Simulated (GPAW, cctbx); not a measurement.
# GaP: what bonding does to one electron reflection, worked out

GaP, F-43m (no. 216), a = 5.5409 Å, b = 5.5409 Å, c = 5.5409 Å, α = 90.00°, β = 90.00°, γ = 90.00°.

```
atom  mult.    x    y    z
 Ga1      4    0    0    0
  P1      4  1/4  3/4  3/4
```

The structure was built from the zinc-blende structure type, with a starting volume within about 10 % of a database entry's, and then relaxed; it need not be the stable form.

A DFT run (GPAW, PBE, 450 eV, 6×6×6 k-points, Fermi–Dirac width 0.05 eV) gives the static X-ray structure factor of 020 as 58.768 e for the conventional cell; superposed free atoms give 59.237 e. **Problem.** Find the Fourier component V of the crystal potential and the two-beam extinction distance at 120 kV in both cases.

## 1. Geometry

The cell volume is Ω = 170.12 Å³ and d(020) = 2.7705 Å, so g = 1/d = 0.3609 Å⁻¹.

## 2. The nuclei

Electrons feel nuclei as well as electrons, so the nuclear charges are summed with the same phases.

Phase sums Σ exp(2πi h·x), turned so that the total is real and positive: Ga +4.000, P -4.000. Then F_Z = 31 × (+4.000) + 15 × (-4.000) = 64.00 e. The electron term has the same sign for this reflection.

## 3. Mott–Bethe

Poisson's equation, term by term, gives V = (e/4πε₀)(F_Z − F)/(πΩg²), with e/4πε₀ = 14.3996 V Å.

The prefactor is 14.3996 × 2.7705²/(π × 170.12) = 0.20681 V per electron. Free atoms: (64.00 − 59.237) × 0.20681 = 0.985 V. Crystal: (64.00 − 58.768) × 0.20681 = 1.082 V. F changes by -0.79 % and V by +9.8 %: the same 0.47 e is measured against F_Z − F = 4.8 e in place of F = 59.2 e.

## 4. Extinction distance

In the two-beam case ξ = 1/(λU) with U = 2γm₀eV/h², that is ξ = 150.41 V Å²/(γλV).

At 120 kV, λ = 0.03349 Å and γ = 1.2348. Free atoms: ξ = 3692 Å. Crystal: ξ = 3361 Å. The thickness fringes go as sin²(πt/ξ), so the two patterns slip by a quarter of a period when t|1/ξ₁ − 1/ξ₀| = 1/4, at t ≈ 937 nm, thicker than usual samples. Thermal motion, absorption and many-beam coupling, left out here, change a real pattern.

## 5. Answer

V(020) is 1.08 V against 0.99 V, and ξ is 3361 against 3692 Å. Limits: static atoms, two beams.

Wall times of the underlying runs (GaP), on shared hosts:

| program | run | level | atoms | k-mesh | cutoff | hardware | wall time |
| --- | --- | --- | --- | --- | --- | --- | --- |
| GPAW | relaxation | PBE | 2 | 5×5×5 | 570 eV | 4 MPI ranks of Intel Xeon Platinum 8488C (Sapphire Rapids) | 7.4 s |
| GPAW | SCF and density | PBE | 2 | 6×6×6 | 450 eV | 4 MPI ranks of Intel Xeon Platinum 8488C (Sapphire Rapids) | 4.3 s |
| cctbx | structure factors | – | – | – | – | 1 thread of Intel Xeon Platinum 8488C (Sapphire Rapids) | 0.25 s |

Each time is that of one step. Some steps read the files of earlier runs, which need not all be listed here.

[Outputs are excerpts: Python notices, other lines and further rows are left out; steps that failed or that the build refused (PBEsol, TPSS) are not shown.]

[Logs are printed without paths, hosts, clocks, repeated set-up lines and the standing remarks that a program may print on its own settings, such as how far it seeks lower states.]
